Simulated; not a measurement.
# (AlP)3(BeTe)1 [001] superlattice, started as zinc blende: from the cell to its phonons, part 2 of 2

How does (AlP)3(BeTe)1 [001] superlattice, started as zinc blende vibrate, and is this structure a minimum?

DFT LDA, scalar-relativistic, plane waves, PAW.

So far. Step 4 (Relaxing to small forces for the phonons): The largest force component left is 0.55 meV/Å and the pressure is 0.000 GPa, within the tolerances set. The cell now holds 20.42 Å³/atom. The relaxed cell has a, b, c = 3.844, 3.865, 10.995 Å (conventional setting).

The structure was built from a prototype and need not be the compound's stable phase.

In doubt: the program warns that the response may not be converged on this k-mesh (step 5), which bears on the force constants and all frequencies.

## Step 5: Zone-centre response

The zone centre is the only wavevector solved here; it holds the modes that light can see, as far as symmetry allows. The response to a homogeneous field gives the Born charges and the dielectric tensor, and its change with displacement the Raman tensors.

input.yaml reads:

```yaml
crystal:
  lattice:
    - [2.7328497382, 2.7328497382, 0.0]
    - [-2.718048293, 2.718048293, 0.0]
    - [0.0, 0.0, 10.9947854851]
  atoms:
    - { symbol: Al, position: [0.0, 0.0, 0.0143639906] }
    - { symbol: Al, position: [0.5, 0.5, 0.2608289606] }
    - { symbol: Al, position: [0.0, 0.0, 0.50668509] }
    - { symbol: Be, position: [0.5, 0.5, 0.7187921629] }
    - { symbol: P, position: [0.5, 1.0, 0.1337744766] }
    - { symbol: P, position: [0.0, 0.5, 0.3801707515] }
    - { symbol: P, position: [0.5, 1.0, 0.6287922619] }
    - { symbol: Te, position: [0.0, 0.5, 0.8565923057] }
kpoints:
  mp_grid: { grid: [8, 8, 2] }
hamiltonian:
  xc: lda
scf:
  occupations: { method: fixed }
output:
  eigenvalues: true
phonons:
  method: dfpt
  dielectric: true
  rigid_motions: translations
  raman: true
```

Started as:

```
> dft run input.yaml --threads 8 --pin off --max-ram 14336MiB --backend cpu --events-out ev --progress --plain --runs-dir out
```

Numbers of over 12 decimals in the logs are rounded to 6 here.

The log of the run:

```text
[...]
Crystal: 8 atoms, lattice volume = 163.339 Å³
Basis set: ecut = 420 eV, 3237 PW (Γ), exchange–correlation on 54×54×150 points (8 copies of the dense FFT grid, shifted against one another)
Bands: 29, of which v1, the nominal top of the filled ones, is band 21 counted from 1 (20 counted from 0)
Symmetry: 4 space group operations
k-points: 68 of 128 (irreducible under 1 space group operation, time reversal used)
[...]
SCF iter   1: F=—  HF=-10635.862306 eV  |F-HF|=—  |Δ(HF+E_count)|=         —  Δρ=4.34e-3  dr2=4.03e-2  ethr=1.77e-3  ⟨swp⟩=6.3  Hψ=9110  notcnv=0  defer=386
[...]
SCF iter   9: F=-10635.851312 eV  HF=-10635.851312 eV  |F-HF|=1.09e-11  |Δ(HF+E_count)|=  1.82e-11  Δρ=8.64e-8  dr2=2.50e-11  ethr=1.00e-12  ⟨swp⟩=19.4  Hψ=17556  notcnv=0
SCF 1 converged in 9 iterations: F = -10635.851312 eV  dr2 = 2.50e-11
[...]
DFPT response loops at Γ: preconditioner auto → Resta (q_TF=auto, 2.176 Å⁻¹)  ε∞=8.3 (no band partly filled); β = 1.00, the filter's whole step (`scf.mixing.beta` (0.50) is not read by the response loops at its default; to damp them type it under 1.00, their step now; it binds the ground state too); Broyden in place of MSR1
── the response to a field inside a basis, on 14×14×6 k-points: an SCF that follows is theirs, and a resumed run solves both again ──
Bands: 22, of which v1, the nominal top of the filled ones, is band 21 counted from 1 (20 counted from 0)
k-points: 147 of 1176 (time reversal used)
[...]
Eigensolver: Dense (147 Hₖ)
SCF iter   1: F=—  HF=-10635.829275 eV  |F-HF|=—  |Δ(HF+E_count)|=         —  Δρ=1.28e-4  dr2=9.76e-6  ethr=1.00e-1
[...]
SCF iter   6: F=-10635.829279 eV  HF=-10635.829279 eV  |F-HF|=1.82e-12  |Δ(HF+E_count)|=  1.64e-11  Δρ=6.89e-8  dr2=1.04e-11  ethr=1.00e-12
SCF 1 converged in 6 iterations: F = -10635.829279 eV  dr2 = 1.04e-11
[...]
WARN: field response: ε∞ stands inside a basis, on 14×14×6 points; the force constants stand on the 8×8×2 k-mesh, whose period is 10.48 times the interband length at k = (0.0000, 0.0000, 0.0000), direct gap 1.257 eV, under 14: take them and everything formed from them as unconverged, and compare with a denser kpoints.mp_grid
SCF converged after 9 iterations
Free energy (F): -10635.851312 eV
[...]
Internal energy: -10635.851312 eV  (E = F + TS)
E sigma→0 (E₀):  -10635.851312 eV
Fermi energy:    5.887010 eV
[...]
--- Band table (eV; the first three rows and the last of 68) ---
  k-point 0: bands = [... 17 lower, 4.5273, 5.7901, 5.8547, 5.8870, 7.1445, 7.9338, 8.4146, 8.5380, ... 4 higher]
  k-point 1: bands = [... 17 lower, 5.0258, 5.0907, 5.4190, 5.5745, 7.3227, 7.6978, 8.3616, 8.6390, ... 4 higher]
  k-point 2: bands = [... 17 lower, 4.4441, 4.9525, 5.6162, 5.8339, 7.4495, 8.5731, 8.8711, 8.9881, ... 4 higher]
  k-point 67: bands = [... 17 lower, 3.1444, 3.1877, 3.2843, 3.7163, 7.5262, 8.1521, 8.4586, 8.5135, ... 4 higher]
--- Phonons (Γ-DFPT): 16 representative perturbations + reference, on 68 of 128 k-points (Σ response iterations 51) ---
  k mesh reduced under 1 symmetry operation, with k and −k counted as one. Each operation leaves every solved perturbation unchanged. A smaller set is not considered because the run solves the response to a homogeneous field
  ASR residual: 4.976e-5 → 0.000e0 eV/Å²; symmetrization residual: 3.756e-6 eV/Å²
  ASR residual per site (eV/Å²): 8.49e-6 6.05e-6 4.45e-6 1.31e-5 1.85e-5 4.19e-5 4.98e-5 1.64e-5
  Γ frequencies (cm⁻¹): 0.00 0.00 0.00 81.34 82.60 113.84 116.07 135.59 148.17 152.89 213.81 292.64 305.60 389.87 393.35 406.65 414.09 430.02 437.18 441.52 453.72 455.52 506.03 576.15
  ε∞ (high-frequency dielectric tensor):
        8.517033     0.083332     0.000000
        0.083332     8.517033     0.000000
        0.000000     0.000000     8.883812
  ε⁰ (static dielectric tensor: ions relaxed, cell fixed):
       10.682985    -0.167292     0.000000
       -0.167292    10.682985    -0.000000
        0.000000    -0.000000    10.990131
  ε⁰ − ε∞ (ionic part):
        2.165952    -0.250623     0.000000
       -0.250623     2.165952    -0.000000
        0.000000    -0.000000     2.106318
  softest optical mode at Γ: 81.34 cm⁻¹; the repairs (sum rule, projections) moved no ω² at Γ by more than (1.79 cm⁻¹)²
  Born effective charges Z* (e; rows j = field, columns β = displacement):
    site 0:
         2.14381    0.05436   -0.00000
         0.05436    2.14381    0.00000
        -0.00000    0.00000    2.30191
    site 1:
         2.24530   -0.05014   -0.00000
        -0.05014    2.24530   -0.00000
        -0.00000    0.00000    2.27507
    site 2:
         2.27623   -0.00746    0.00000
        -0.00746    2.27623   -0.00000
        -0.00000    0.00000    2.30208
    site 3:
         1.36578    0.05273    0.00000
         0.05273    1.36578    0.00000
         0.00000    0.00000    1.41616
    site 4:
        -2.27430    0.01681    0.00000
         0.01681   -2.27430    0.00000
        -0.00000   -0.00000   -2.26776
    site 5:
        -2.24354    0.02464   -0.00000
         0.02464   -2.24354   -0.00000
         0.00000   -0.00000   -2.30371
    site 6:
        -2.25831   -0.14116    0.00000
        -0.14116   -2.25831    0.00000
         0.00000   -0.00000   -2.00693
    site 7:
        -1.25497    0.05022   -0.00000
         0.05022   -1.25497    0.00000
        -0.00000    0.00000   -1.71681
  Z* charge neutrality: 1.808e-3 e pre-enforcement
  solved inside a basis spanned on kpoints, on 14×14×6 k-points: ε∞ is read to err by 3.9e-2, Z* by 1.8e-2 e (field_mesh: kpoints solves on kpoints); Z* is corrected for what the basis lacks
  Raman tensors (in the event stream and the table raman_tensors.tsv): an entry may err by 2.3e0 Å², one of the second-order susceptibility by 3.7e0 pm/V (basis, points and sum rule); their sum over the sites missed zero by 8.557e-4 Å² ahead of its enforcement
  optical modes at Γ without the LO–TO term, one row a degenerate level:
      ω (cm⁻¹)  modes    IR ((D/Å)²/amu)  static Raman (Å⁴/amu)  depolarisation
         81.34      1             0.0023                72.6237           0.750
         82.60      1             0.0508                30.2152           0.750
        113.84      1             0.0008                 4.5562           0.750
        116.07      1             0.0626                 1.6130           0.750
        135.59      1             0.0033                 4.6921           0.750
        148.17      1             0.3570                 2.8251           0.750
        152.89      1             0.0800               142.1025           0.006
        213.81      1             0.0179                 5.5168           0.539
        292.64      1             2.2420                10.2684           0.750
        305.60      1             0.1422               308.7689           0.005
        389.87      1             0.1330                 5.4118           0.750
        393.35      1             0.9863                 1.6918           0.750
        406.65      1            16.2946                44.9421           0.750
        414.09      1             8.4325                73.9334           0.559
        430.02      1             3.7015               338.2856           0.750
        437.18      1             0.0329                19.4909           0.750
        441.52      1            18.0708               229.4793           0.197
        453.72      1             1.6981               536.8042           0.039
        455.52      1            25.9447               211.9644           0.750
        506.03      1             1.4970                58.0215           0.431
        576.15      1             8.5065               109.4687           0.750
  optical modes at Γ + LO–TO along q̂ = [1.0000, 0.0000, 0.0000]:
      ω (cm⁻¹)  modes    IR ((D/Å)²/amu)  static Raman (Å⁴/amu)  depolarisation
         81.34      1             0.0020                72.3560           0.750
         82.79      1             0.0397                29.5097           0.750
        113.85      1             0.0007                 4.5243           0.750
        116.24      1             0.0486                 1.7190           0.750
        135.60      1             0.0028                 4.6266           0.750
        148.90      1             0.2889                 3.4986           0.750
        152.89      1             0.0800               142.1025           0.006
        213.81      1             0.0179                 5.5168           0.539
        294.75      1             1.7039                12.7929           0.750
        305.60      1             0.1422               308.7689           0.005
        389.92      1             0.1201                 4.7963           0.750
        393.71      1             0.3126                 3.3789           0.750
        414.09      1             8.4325                73.9334           0.559
        415.25      1            17.3875                92.2036           0.750
        432.38      1             0.8755               233.3459           0.750
        437.20      1             0.0100                17.3619           0.750
        441.52      1            18.0708               229.4793           0.197
        453.72      1             1.6981               536.8042           0.039
        482.20      1            26.8061               503.7670           0.750
[...]
optical modes at Γ + LO–TO along q̂ = [0.0000, 1.0000, 0.0000]:
      ω (cm⁻¹)  modes    IR ((D/Å)²/amu)  static Raman (Å⁴/amu)  depolarisation
[...]
optical modes at Γ + LO–TO along q̂ = [0.0000, 0.0000, 1.0000]:
      ω (cm⁻¹)  modes    IR ((D/Å)²/amu)  static Raman (Å⁴/amu)  depolarisation
[...]
305.83      1             0.0672               316.8758           0.006
        389.87      1             0.1330                 5.4118           0.750
        393.35      1             0.9863                 1.6918           0.750
        406.65      1            16.2946                44.9421           0.750
        419.95      1             1.1341               128.5506           0.181
        430.02      1             3.7015               338.2856           0.750
        437.18      1             0.0329                19.4909           0.750
        452.39      1             0.3393               293.3503           0.043
        455.52      1            25.9447               211.9644           0.750
        479.29      1            20.4987               495.4371           0.277
        511.23      1             7.8387               265.2558           0.422
        576.15      1             8.5065               109.4687           0.750
```

Wall time 7.8 min (8 threads of Intel Xeon Platinum 8375C at 2.90GHz (Ice Lake), shared host); peak memory 4.1 GiB.

In the SCF lines HF is the Harris–Foulkes energy and dr2 the Hartree energy of the density residual, in eV; the loop may stop once dr2 is under the threshold and the program's other checks hold. Hψ counts applications of the Hamiltonian.

This step gave:

| Quantity | Value |
| --- | --- |
| sum-rule residual before enforcement | 4.98e-5 eV/Å² |
| miss of the charge sum rule | 0.001808 e |
| estimated error of the dielectric tensor | 0.03936 |
| estimated error of the Born charges | 0.01774 e |
| point group | mm2 |
| highest optical mode at the zone centre (no LO-TO term) | 576.1 cm⁻¹ |
| lowest optical zone-centre mode | 81.34 cm⁻¹ |
| mean high-frequency dielectric constant | 8.639 |
| largest Born charge (third of the trace) | 2.285 e |
| mean static dielectric constant | 10.79 |
| top of the zone-centre spectrum with the field | 583.7 cm⁻¹ |

Without the LO-TO term. Patterns of degenerate modes are one choice out of their space. The modes at Γ (shares of kinetic energy by element, %):

| mode | frequency (cm⁻¹) | symmetry | Al % | Be % | P % | Te % |
| --- | --- | --- | --- | --- | --- | --- |
| 1 | 0.0 | acoustic | 26 | 3 | 30 | 41 |
| 2 | 0.0 | acoustic | 26 | 3 | 30 | 41 |
| 3 | 0.0 | acoustic | 26 | 3 | 30 | 41 |
| 4 | 81.3 | B2 | 24 | 3 | 25 | 48 |
| 5 | 82.6 | B1 | 31 | 1 | 27 | 41 |
| 6 | 113.8 | B2 | 49 | 0 | 47 | 4 |
| 7 | 116.1 | B1 | 44 | 3 | 53 | 0 |
| 8 | 135.6 | B2 | 51 | 0 | 47 | 2 |
| 9 | 148.2 | B1 | 16 | 16 | 67 | 1 |
| 10 | 152.9 | A1 | 24 | 0 | 28 | 48 |
| 11 | 213.8 | A1 | 31 | 5 | 63 | 2 |
| 12 | 292.6 | B1 | 83 | 0 | 1 | 17 |
| 13 | 305.6 | A1 | 16 | 3 | 74 | 6 |
| 14 | 389.9 | B2 | 17 | 70 | 9 | 4 |
| 15 | 393.4 | B1 | 49 | 0 | 51 | 0 |
| 16 | 406.6 | B1 | 52 | 0 | 48 | 0 |
| 17 | 414.1 | A1 | 81 | 0 | 18 | 1 |
| 18 | 430.0 | B2 | 36 | 19 | 44 | 1 |
| 19 | 437.2 | B2 | 49 | 0 | 51 | 0 |
| 20 | 441.5 | A1 | 54 | 9 | 36 | 0 |
| 21 | 453.7 | A1 | 62 | 2 | 36 | 1 |
| 22 | 455.5 | B2 | 49 | 5 | 45 | 0 |
| 23 | 506.0 | A1 | 6 | 78 | 15 | 0 |
| 24 | 576.1 | B1 | 0 | 77 | 23 | 0 |

Displacements in mode 4 (81.3 cm⁻¹), the largest set to 1:
```
Al1 -0.98 -0.98  0.00
Al2 -0.93 -0.93  0.00
Al3 -0.30 -0.30  0.00
Be4  0.84  0.84  0.00
P5  -1.00 -1.00  0.00
P6  -0.87 -0.87  0.00
P7  -0.18 -0.18  0.00
Te8  0.90  0.90  0.00
```

Displacements in mode 23 (506.0 cm⁻¹), the largest set to 1:
```
Al1  0.00  0.00 -0.12
Al2  0.00  0.00 -0.11
Al3  0.00  0.00 -0.02
Be4  0.00  0.00  1.00
P5   0.00  0.00  0.11
P6   0.00  0.00  0.07
P7   0.00  0.00 -0.20
Te8  0.00  0.00 -0.01
```

Optical modes at the zone centre, without and with the macroscopic field of the longitudinal modes; each column is sorted by frequency, so a row need not hold one and the same mode. Modes with and without the field, by row:

| rank among optical modes | no field (cm⁻¹) | q along (1, 0, 0) (cm⁻¹) | q along (0, 0, 1) (cm⁻¹) |
| --- | --- | --- | --- |
| 1 | 81.3 | 81.3 | 81.3 |
| 2 | 82.6 | 82.8 | 82.6 |
| 3 | 113.8 | 113.8 | 113.8 |
| 4 | 116.1 | 116.2 | 116.1 |
| 5 | 135.6 | 135.6 | 135.6 |
| 6 | 148.2 | 148.9 | 148.2 |
| 7 | 152.9 | 152.9 | 153.2 |
| 8 | 213.8 | 213.8 | 213.9 |
| 9 | 292.6 | 294.8 | 292.6 |
| 10 | 305.6 | 305.6 | 305.8 |
| 11 | 389.9 | 389.9 | 389.9 |
| 12 | 393.4 | 393.7 | 393.4 |
| 13 | 406.6 | 414.1 | 406.6 |
| 14 | 414.1 | 415.2 | 419.9 |
| 15 | 430 | 432.4 | 430 |
| 16 | 437.2 | 437.2 | 437.2 |
| 17 | 441.5 | 441.5 | 452.4 |
| 18 | 453.7 | 453.7 | 455.5 |
| 19 | 455.5 | 482.2 | 479.3 |
| 20 | 506 | 506 | 511.2 |
| 21 | 576.1 | 583.7 | 576.1 |

Born charge (rows field, columns displacement) (e), principal values of the symmetric part by kind of site:

| atom | atoms with these values | low | middle | high | mean |
| --- | --- | --- | --- | --- | --- |
| Al1 | 1 | 2.09 | 2.20 | 2.30 | 2.20 |
| Al2 | 1 | 2.20 | 2.28 | 2.30 | 2.26 |
| Al3 | 1 | 2.27 | 2.28 | 2.30 | 2.28 |
| Be4 | 1 | 1.31 | 1.42 | 1.42 | 1.38 |
| P5 | 1 | -2.29 | -2.27 | -2.26 | -2.27 |
| P6 | 1 | -2.30 | -2.27 | -2.22 | -2.26 |
| P7 | 1 | -2.40 | -2.12 | -2.01 | -2.17 |
| Te8 | 1 | -1.72 | -1.31 | -1.20 | -1.41 |

In full for P5:

```
-2.27  0.02  0.00
 0.02 -2.27  0.00
 0.00  0.00 -2.27
```

High-frequency dielectric tensor:

```
8.52 0.08 0.00
0.08 8.52 0.00
0.00 0.00 8.88
```

Static dielectric tensor (ions relaxed, fixed cell):

```
10.68 -0.17  0.00
-0.17 10.68  0.00
 0.00  0.00 10.99
```

Transverse modes. Infrared lines, with heights relative to the strongest:

| position (cm⁻¹) | relative intensity |
| --- | --- |
| 81 | 0.0 |
| 83 | 0.2 |
| 114 | 0.0 |
| 116 | 0.2 |
| 136 | 0.0 |
| 148 | 1.4 |
| 153 | 0.3 |
| 214 | 0.1 |
| 293 | 8.6 |
| 306 | 0.5 |
| 390 | 0.5 |
| 393 | 3.8 |
| 407 | 63 |
| 414 | 33 |
| 430 | 14 |
| 437 | 0.1 |
| 442 | 70 |
| 454 | 6.5 |
| 456 | 100 |
| 506 | 5.8 |
| 576 | 33 |

Activity x (w_L - w)^4 (n + 1)/w, 532 nm, 300 K; the tensors are static ones, while 532 nm light lies above the computed direct gap, where resonance would change the heights; modes without the macroscopic field alone. Raman lines, with heights relative to the strongest:

| position (cm⁻¹) | relative intensity |
| --- | --- |
| 81 | 100 |
| 83 | 40 |
| 114 | 3.4 |
| 116 | 1.2 |
| 136 | 2.6 |
| 148 | 1.3 |
| 153 | 64 |
| 214 | 1.4 |
| 293 | 1.6 |
| 306 | 45 |
| 390 | 0.6 |
| 393 | 0.2 |
| 407 | 4.3 |
| 414 | 7.0 |
| 430 | 30 |
| 437 | 1.7 |
| 442 | 20 |
| 454 | 45 |
| 456 | 17 |
| 506 | 4.2 |
| 576 | 6.6 |

Static second-order susceptibility (pm/V), twice the coefficient d of second-harmonic generation. Second order susceptibility, by row:

| field along | xx | yy | zz | yz | xz | xy |
| --- | --- | --- | --- | --- | --- | --- |
| x | 0 | 0 | 0 | 47.78 | 4.92 | 0 |
| y | 0 | 0 | 0 | 4.92 | 47.78 | 0 |
| z | 4.92 | 4.92 | 1.96 | 0 | 0 | 47.78 |

Before it was imposed, the acoustic sum rule was missed by 5.0e-5 eV/Å² and the charge sum rule by 0.0018 e. Small misses are needed for a sound result but don't prove that mesh and cutoff are converged. The lowest optical mode is real, 81.3 cm⁻¹.

The log warns of the k mesh: “the force constants stand on the 8×8×2 k-mesh, whose period is 10.48 times the interband length at k = (0.0000, 0.0000, 0.0000), direct gap 1.257 eV, under 14: take them and everything formed from them as unconverged”.

## Step 6: Another isotope

An isotope changes the mass and not the force constants, so no new electronic calculation is needed; the shifts show which modes move this element.

The same force constants with the mass of Te changed from 127.600 to 129.906 u (phonopy, no LO-TO term). Both lists are sorted by frequency; levels can cross, so a row need not hold one and the same mode. Modes under 3 cm⁻¹ are left out. Isotope shifts, by row:

| q | rank | natural mass (cm⁻¹) | changed mass (cm⁻¹) |
| --- | --- | --- | --- |
| 0 0 0 | 4 | 81.34 | 80.99 |
| 0 0 0 | 5 | 82.6 | 82.3 |
| 0 0 0 | 6 | 113.8 | 113.8 |
| 0 0 0 | 7 | 116.1 | 116.1 |
| 0 0 0 | 8 | 135.6 | 135.6 |
| 0 0 0 | 9 | 148.2 | 148.2 |
| 0 0 0 | 10 | 152.9 | 152.2 |
| 0 0 0 | 11 | 213.8 | 213.8 |
| 0 0 0 | 12 | 292.6 | 292.2 |
| 0 0 0 | 13 | 305.6 | 305.4 |
| 0 0 0 | 14 | 389.9 | 389.7 |
| 0 0 0 | 15 | 393.4 | 393.3 |
| 0 0 0 | 16 | 406.6 | 406.6 |
| 0 0 0 | 17 | 414.1 | 414.1 |
| 0 0 0 | 18 | 430 | 430 |
| 0 0 0 | 19 | 437.2 | 437.2 |
| 0 0 0 | 20 | 441.5 | 441.5 |
| 0 0 0 | 21 | 453.7 | 453.7 |
| 0 0 0 | 22 | 455.5 | 455.5 |
| 0 0 0 | 23 | 506 | 506 |
| 0 0 0 | 24 | 576.1 | 576.1 |

A mode of this element alone would shift by -0.89 %. The highest zone-centre frequency without the field goes from 576.1 to 576.1 cm⁻¹ (+0.0 %). The product of the frequency ratios over all optical modes at Γ is 0.984; the product rule, (m/m′)^(3k/2) (M′/M)^(3/2) with k = 1 such atoms and M the mass of the cell, gives 0.984.

## Step 7: Summary of results

```yaml
space_group_after_relaxation_within_0p01_a: Pmm2
volume_per_atom: 20.4 Å³
gap_on_the_k_mesh: 0.867 eV
highest_optical_mode_at_the_zone_centre_no_lo_to_term: 576 cm⁻¹
top_of_the_zone_centre_spectrum_with_the_field: 584 cm⁻¹
lowest_optical_zone_centre_mode: 81.3 cm⁻¹
mean_high_frequency_dielectric_constant: 8.64
mean_static_dielectric_constant: 10.8
largest_born_charge_third_of_the_trace: 2.28 e
imaginary_modes_at_gamma_the_only_wavevector_solved: none
```

In words: The structure is stable against zone-centre distortions, since no mode there is imaginary; runs at other wavevectors are not part of this account. Without the field, the optical modes at Γ span 81 to 576 cm⁻¹. The dispersion is not part of this account. The highest mode in this list at Γ, 576.1 cm⁻¹, is mostly motion of Be (77 % of the kinetic energy). With the macroscopic field of the longitudinal modes the top of the zone-centre spectrum lies at 584 cm⁻¹, against 576 cm⁻¹ without it. Lattice motion raises the mean dielectric constant from 8.639 to 10.79. The strongest infrared line is at 456 cm⁻¹. Averaged over orientations, the strongest Raman line at 532 nm and 300 K is at 81 cm⁻¹, among the modes without the field; their longitudinal partners can be Raman active too. The tensors are the static, non-resonant ones, while 532 nm light (2.33 eV) lies above the computed gap. With the field response the log warns that the k mesh is coarse for the force constants too, so the frequencies may not be converged. Spin-orbit coupling is left out, which can matter for the heavy elements here. The starting cell was built on a prototype and not taken from a measurement, so the phase need not exist. These are harmonic frequencies at zero temperature: anharmonic shifts, linewidths and thermal expansion are left out.

[Logs are printed without paths, hosts, clocks, repeated set-up lines and the standing remarks that a program may print on its own settings, such as how far it seeks lower states.]

[Hosts, paths, dates, database ids (printed as entryN), source tags and the programs' standing remarks are cut or masked in the printed files.]
